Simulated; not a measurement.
# Offsets and T(E) for GaSb/InP, part 2 of 5

Is the second crystal in GaSb/InP a barrier for electrons, for holes, or both? The lead is GaSb zinc blende(111) and the layer set into it InP zinc blende(111), on a common net of side 4.398 Å (+0.0 % and +4.4 % against typed lattice constants near PBE's). Layer spacings come from each crystal relaxed along the normal on that net, and the joins take bond lengths estimated from both crystals. The first steps treat the bulk crystals alone. r2SCAN has lattice constants of its own, so the true strain differs.

r2SCAN DFT, plane waves, PAW files (the session's first sound run).

So far. Step 3 (The bulk crystal and its band edges, strain 0.0436 …): The searched edges give 0.369 eV, under the 0.408 eV of the mesh, which misses an edge.

### 4. Relaxing along the normal, strain 0, crystal GaSb zinc blende(111)

System of this step: GaSb. Symmetry: F-43m, No. 216, cubic system. The conventional cell has a = 6.220 Å, b = 6.220 Å, c = 6.220 Å, α = 90.00°, β = 90.00°, γ = 90.00°. Ga has 4 Sb at 2.69 Å nearest. Nearest to Sb lie 4 Ga at 2.69 Å. Farther neighbours are not listed.

The crystal is held to the common net and relaxed along the normal.

input.yaml

```yaml
crystal:
  lattice:
    - [4.398, 0.0, 0.0]
    - [-2.199, 3.8087797258, 0.0]
    - [0.0, 0.0, 10.7737061171]
  atoms:
    - { symbol: Ga, position: [0.0, 0.0, 0.0] }
    - { symbol: Sb, position: [0.0, 0.0, 0.25] }
    - { symbol: Ga, position: [0.3333333333, 0.6666666667, 0.3333333333] }
    - { symbol: Sb, position: [0.3333333333, 0.6666666667, 0.5833333333] }
    - { symbol: Ga, position: [0.6666666667, 0.3333333333, 0.6666666667] }
    - { symbol: Sb, position: [0.6666666667, 0.3333333333, 0.9166666667] }
kpoints:
  mp_grid: { grid: [6, 6, 2] }
scf:
  occupations: { method: fixed }
  max_iter: 120
hamiltonian:
  xc: r2scan
output: {}
relax:
  f_tol: 0.01
  max_steps: 40
  cell: { fix: [a, b, angles] }
```

The run is started by

```
$ dft run input.yaml --threads 4 --pin off --max-ram 10240MiB --backend cpu --events-out ev --progress --plain --runs-dir out
```

Numbers of over 12 decimals in the logs are rounded to 6 here.

Log:

```text
[...]
Crystal: 6 atoms, lattice volume = 180.470 Å³
Basis set: ecut = 500 eV, 4527 PW (Γ), exchange–correlation on 144×144×320 points (64 copies of the dense FFT grid, shifted against one another)
Bands: 51, of which v1, the nominal top of the filled ones, is band 42 counted from 1 (41 counted from 0)
Symmetry: 18 space group operations
[...]
k-points: 14 of 72 (time reversal used)
[...]
SCF iter   1: F=—  HF=-30869.485100 eV  |F-HF|=—  |Δ(HF+E_count)|=         —  Δρ=7.75e-3  dr2=4.41e-2  dr2_τ=8.07e-3  ethr=1.77e-3  ⟨swp⟩=4.8  Hψ=2249  notcnv=0  defer=88
[...]
SCF iter   7: F=-30869.502440 eV  HF=-30869.502440 eV  |F-HF|=2.63e-9  |Δ(HF+E_count)|=   1.93e-7  Δρ=2.60e-6  dr2=1.04e-8  dr2_τ=2.75e-10  ethr=1.19e-10  ⟨swp⟩=5.0  Hψ=2672  notcnv=0
SCF 1 converged in 7 iterations: F = -30869.502440 eV  dr2 = 1.04e-8
[...]
relax step   1: F+E_penalty+E_count = -30869.50244043 eV  Δ(F+E_penalty+E_count) = +0.000e0 eV  max|allowed force component| = 2.262e-3 eV/Å  Δτ_max = 0.0000 Å  P = -2.094 GPa  Ω = 180.470 Å³  fix = [a, b, alpha, beta, gamma]  reactions: a -2.016, b -2.016 GPa  (7 SCF iters, dr2 threshold 1.00e-7 eV, accepted)
Crystal: 6 atoms, lattice volume = 173.455 Å³
Basis set: ecut = 500 eV, 4417 PW (Γ), exchange–correlation on 144×144×320 points (64 copies of the dense FFT grid, shifted against one another)
[...]
SCF iter   6: F=-30869.513242 eV  HF=-30869.513242 eV  |F-HF|=4.55e-8  |Δ(HF+E_count)|=   3.95e-6  Δρ=1.65e-5  dr2=5.82e-7  dr2_τ=1.28e-8  ethr=7.14e-10  ⟨swp⟩=4.0  Hψ=3300  notcnv=0
SCF 2 converged in 6 iterations: F = -30869.513242 eV  dr2 = 5.82e-7
[...]
relax step   2: F+E_penalty+E_count = -30869.51324226 eV  Δ(F+E_penalty+E_count) = -1.080e-2 eV  max|allowed force component| = 7.186e-2 eV/Å  Δτ_max = 0.0256 Å  P = -0.134 GPa  Ω = 173.455 Å³  energy of the carried Pulay correction = +1.251e-3 eV  fix = [a, b, alpha, beta, gamma]  reactions: a -1.034, b -1.034 GPa  (6 SCF iters, dr2 threshold 6.00e-7 eV, accepted)
Crystal: 6 atoms, lattice volume = 176.646 Å³
Basis set: ecut = 500 eV, 4431 PW (Γ), exchange–correlation on 144×144×320 points (64 copies of the dense FFT grid, shifted against one another)
[...]
SCF iter   6: F=-30869.531422 eV  HF=-30869.531422 eV  |F-HF|=6.26e-8  |Δ(HF+E_count)|=   6.73e-7  Δρ=1.21e-5  dr2=3.62e-7  dr2_τ=1.32e-8  ethr=7.14e-10  ⟨swp⟩=3.1  Hψ=2934  notcnv=0
SCF 3 converged in 6 iterations: F = -30869.531422 eV  dr2 = 3.62e-7
relax step   3: F+E_penalty+E_count = -30869.53142169 eV  Δ(F+E_penalty+E_count) = -1.818e-2 eV  max|allowed force component| = 2.115e-2 eV/Å  Δτ_max = 0.0139 Å  P = -1.077 GPa  Ω = 176.646 Å³  energy of the carried Pulay correction = +6.760e-4 eV  fix = [a, b, alpha, beta, gamma]  reactions: a -1.543, b -1.543 GPa  (6 SCF iters, dr2 threshold 6.00e-7 eV, accepted)
[...]
relax step   4: F+E_penalty+E_count = -30869.53156073 eV  Δ(F+E_penalty+E_count) = -1.390e-4 eV  max|allowed force component| = 4.643e-3 eV/Å  Δτ_max = 0.0007 Å  P = -1.041 GPa  Ω = 176.524 Å³  energy of the carried Pulay correction = +6.977e-4 eV  fix = [a, b, alpha, beta, gamma]  reactions: a -1.550, b -1.550 GPa  (4 SCF iters, dr2 threshold 5.30e-8 eV, accepted)
[...]
SCF iter   6: F=-30869.530961 eV  HF=-30869.530961 eV  |F-HF|=2.18e-11  |Δ(HF+E_count)|=  1.16e-10  Δρ=9.67e-8  dr2=1.38e-11  dr2_τ=2.01e-13  ethr=1.00e-12  ⟨swp⟩=4.1  Hψ=2337  notcnv=0
SCF 5 converged in 6 iterations: F = -30869.530961 eV  dr2 = 1.38e-11
relax step   5: F+E_penalty+E_count = -30869.53096112 eV  Δ(F+E_penalty+E_count) = +5.996e-4 eV  max|allowed force component| = 4.538e-3 eV/Å  Δτ_max = 0.0000 Å  P = -1.044 GPa  Ω = 176.524 Å³  fix = [a, b, alpha, beta, gamma]  reactions: a -1.552, b -1.552 GPa  stress off target by 3.01e-2 GPa on what of the cell is left free  SCF on the basis re-selected at this cell (its energy is not comparable with the rows above)  (6 SCF iters)
[...]
SCF converged after 6 iterations
Free energy (F): -30869.530961 eV
[...]
Internal energy: -30869.530961 eV  (E = F + TS)
E sigma→0 (E₀):  -30869.530961 eV
Fermi energy:    7.244339 eV
[...]
--- Forces (eV/Å), atoms counted from 1 ---
  atom   1  Ga     0.00000000     0.00000000     0.00453817
  atom   2  Sb    -0.00000000    -0.00000000    -0.00453795
  atom   3  Ga     0.00000000     0.00000000     0.00453817
  atom   4  Sb     0.00000000    -0.00000000    -0.00453795
  atom   5  Ga    -0.00000000     0.00000000     0.00453817
  atom   6  Sb     0.00000000    -0.00000000    -0.00453795
  max |Σ_I F_I| component: 6.61e-7 eV/Å
--- Stress (GPa, compression-positive) ---
       -1.551547       0.000000      -0.000000
       -0.000000      -1.551547       0.000000
       -0.000000       0.000000      -0.030121
  P = ⅓ Tr σ = -1.0444 GPa (-10.444 kbar)
--- Relaxed structure (4 steps of the walk, 4 accepted, 1 SCFs on fresh bases) ---
[...]
cell:  # Å, volume = 176.5241 Å³
    - [4.398000, 0, 0]
    - [-2.199000, 3.808780, 0]
    - [0, 0, 10.538114]
  atoms:
    - { symbol: Ga, position: [-1.8585844470506657e-19, 0, -0.00102507] }
    - { symbol: Sb, position: [1.8585844470506652e-19, 0, 0.251025] }
    - { symbol: Ga, position: [0.333333, 0.666667, 0.332308] }
    - { symbol: Sb, position: [0.333333, 0.666667, 0.584358] }
    - { symbol: Ga, position: [0.666667, 0.333333, 0.665642] }
    - { symbol: Sb, position: [0.666667, 0.333333, 0.917692] }
```

It took 20 s on 4 threads of Arm Neoverse V2, shared host; peak memory 0.9 GiB; 79 s of CPU time.

Relaxation path:

| step | energy less that of the first step (eV) | largest force component (eV/Å) | pressure (GPa) | volume (Å³) |
| --- | --- | --- | --- | --- |
| 1 | 0.0000 | 0.0023 | -2.09 | 180.47 |
| 2 | -0.0108 | 0.0719 | -0.13 | 173.45 |
| 3 | -0.0290 | 0.0211 | -1.08 | 176.65 |
| 4 | -0.0291 | 0.0046 | -1.04 | 176.52 |
| 5* | -0.0285 | 0.0045 | -1.04 | 176.52 |

Relaxation steps marked * repeat the geometry before them on a plane-wave basis chosen anew for their cell, so energy and pressure can jump there.

Forces are held to the 18 operations that the run works with; a distortion that breaks them can't arise in this run.

| cell as run | before | after | change |
| --- | --- | --- | --- |
| a (Å) | 4.398 | 4.398 | -0.0 % |
| b (Å) | 4.398 | 4.398 | -0.0 % |
| c (Å) | 10.774 | 10.538 | -2.2 % |
| volume (Å³/atom) | 30.08 | 29.42 | -2.2 % |

The atoms that moved most (Å, as changes of fractional coordinates times the final cell):

| atom | dx | dy | dz | length |
| --- | --- | --- | --- | --- |
| Sb6 | 0.000 | 0.000 | 0.011 | 0.011 |
| Ga1 | 0.000 | 0.000 | -0.011 | 0.011 |
| Ga3 | 0.000 | 0.000 | -0.011 | 0.011 |
| Sb4 | 0.000 | 0.000 | 0.011 | 0.011 |
| Ga5 | 0.000 | 0.000 | -0.011 | 0.011 |
| Sb2 | 0.000 | 0.000 | 0.011 | 0.011 |

The relaxed structure:

```xyz
6
Lattice="4.3980 0.0000 0.0000 -2.1990 3.8088 0.0000 0.0000 0.0000 10.5381" Properties=species:S:1:pos:R:3 pbc="T T T"
Ga    0.0000    0.0000   -0.0108
Sb    0.0000    0.0000    2.6453
Ga    0.0000    2.5392    3.5019
Sb    0.0000    2.5392    6.1580
Ga    2.1990    1.2696    7.0146
Sb    2.1990    1.2696    9.6707
```

This step gave:

- free energy: -30869.5310 eV
- Fermi energy: 7.244 eV
- pressure: -1.044 GPa

The relaxation ends with a largest force component of 0.0045 eV/Å.

### 5. The bulk crystal and its band edges, strain 0, crystal GaSb zinc blende(111)

The band edges of the next crystal.

input.yaml

```yaml
crystal:
  lattice:
    - [4.398, 0.0, 0.0]
    - [-2.199, 3.8087797258, 0.0]
    - [0.0, 0.0, 10.5381142649]
  atoms:
    - { symbol: Ga, position: [0.0, 0.0, -0.0010250698] }
    - { symbol: Sb, position: [0.0, 0.0, 0.2510250698] }
    - { symbol: Ga, position: [0.3333333333, 0.6666666667, 0.3323082636] }
    - { symbol: Sb, position: [0.3333333333, 0.6666666667, 0.5843584031] }
    - { symbol: Ga, position: [0.6666666667, 0.3333333333, 0.6656415969] }
    - { symbol: Sb, position: [0.6666666667, 0.3333333333, 0.9176917364] }
kpoints:
  mp_grid: { grid: [6, 6, 4] }
  band_path: { path: [VBM, CBM], npoints: 24 }
scf:
  occupations: { method: fixed }
  max_iter: 120
hamiltonian:
  xc: r2scan
output:
  eigenvalues: true
checkpoint:
  write: GaSb.run
  compress: false
  write_wavefunctions: false
```

Log:

```text
[...]
Crystal: 6 atoms, lattice volume = 176.524 Å³
Basis set: ecut = 500 eV, 4431 PW (Γ), exchange–correlation on 144×144×320 points (64 copies of the dense FFT grid, shifted against one another)
Bands: 51, of which v1, the nominal top of the filled ones, is band 42 counted from 1 (41 counted from 0)
Symmetry: 18 space group operations
[...]
k-points: 24 of 144 (time reversal used)
[...]
SCF iter   1: F=—  HF=-30869.514955 eV  |F-HF|=—  |Δ(HF+E_count)|=         —  Δρ=7.72e-3  dr2=4.41e-2  dr2_τ=8.75e-3  ethr=1.77e-3  ⟨swp⟩=4.9  Hψ=3905  notcnv=0  defer=149
[...]
SCF iter   7: F=-30869.534504 eV  HF=-30869.534504 eV  |F-HF|=1.82e-9  |Δ(HF+E_count)|=   1.82e-7  Δρ=2.77e-6  dr2=1.08e-8  dr2_τ=3.11e-10  ethr=1.19e-10  ⟨swp⟩=11.0  Hψ=4857  notcnv=0
SCF 1 converged in 7 iterations: F = -30869.534504 eV  dr2 = 1.08e-8
[...]
SCF converged after 7 iterations
Free energy (F): -30869.534504 eV
[...]
Internal energy: -30869.534504 eV  (E = F + TS)
E sigma→0 (E₀):  -30869.534504 eV
Fermi energy:    7.244200 eV
[...]
--- Band table (eV; the first three rows and the last of 24) ---
  k-point 0: bands = [... 38 lower, 6.1220, 7.1146, 7.1146, 7.2442, 7.4401, 7.8004, 7.8004, 10.1090, ... 5 higher]
  k-point 1: bands = [... 38 lower, 6.3787, 6.3787, 6.9856, 6.9856, 7.6489, 8.0298, 8.1751, 10.2881, ... 5 higher]
  k-point 2: bands = [... 38 lower, 6.6931, 6.6931, 6.6931, 6.6931, 7.5968, 8.2542, 8.2542, 10.6817, ... 5 higher]
  k-point 23: bands = [... 38 lower, 3.7357, 4.8371, 4.8371, 4.8371, 10.3885, 10.3885, 10.3885, 11.2531, ... 5 higher]
```

Elapsed: 37 s, on 4 threads; peak memory 0.93 GiB.

This step gave:

| Quantity | Value |
| --- | --- |
| free energy | -30869.5345 eV |
| gap on the k-mesh | 0.1959 eV |
| gap on path | 0.1824 eV, by band count; negative where bands overlap |
| edge places on path | 0.00124, 0.02976 1/A along the path |

The electronic bands at the labelled points (eV, zero at the Fermi level (highest filled level under fixed occupations); v1 is the highest filled band, c1 the lowest empty one):

| point | v4 | v3 | v2 | v1 | c1 | c2 | c3 | c4 |
| --- | --- | --- | --- | --- | --- | --- | --- | --- |
| VBM | -1.10 | -0.29 | -0.14 | 0.01 | 0.32 | 0.59 | 0.59 | 2.87 |
| halfway | -1.10 | -0.18 | -0.13 | 0.01 | 0.24 | 0.57 | 0.57 | 2.87 |
| CBM | -1.12 | -0.13 | -0.13 | 0.00 | 0.20 | 0.56 | 0.56 | 2.86 |

The searched edges give 0.182 eV, against 0.196 eV on the mesh.

(Part 2 of 5 ends here.)

[Logs are printed without paths, hosts, clocks, repeated set-up lines and the standing remarks that a program may print on its own settings, such as how far it seeks lower states.]

[Hosts, paths, dates, database ids (printed as entryN), source tags and the programs' standing remarks are cut or masked in the printed files.]
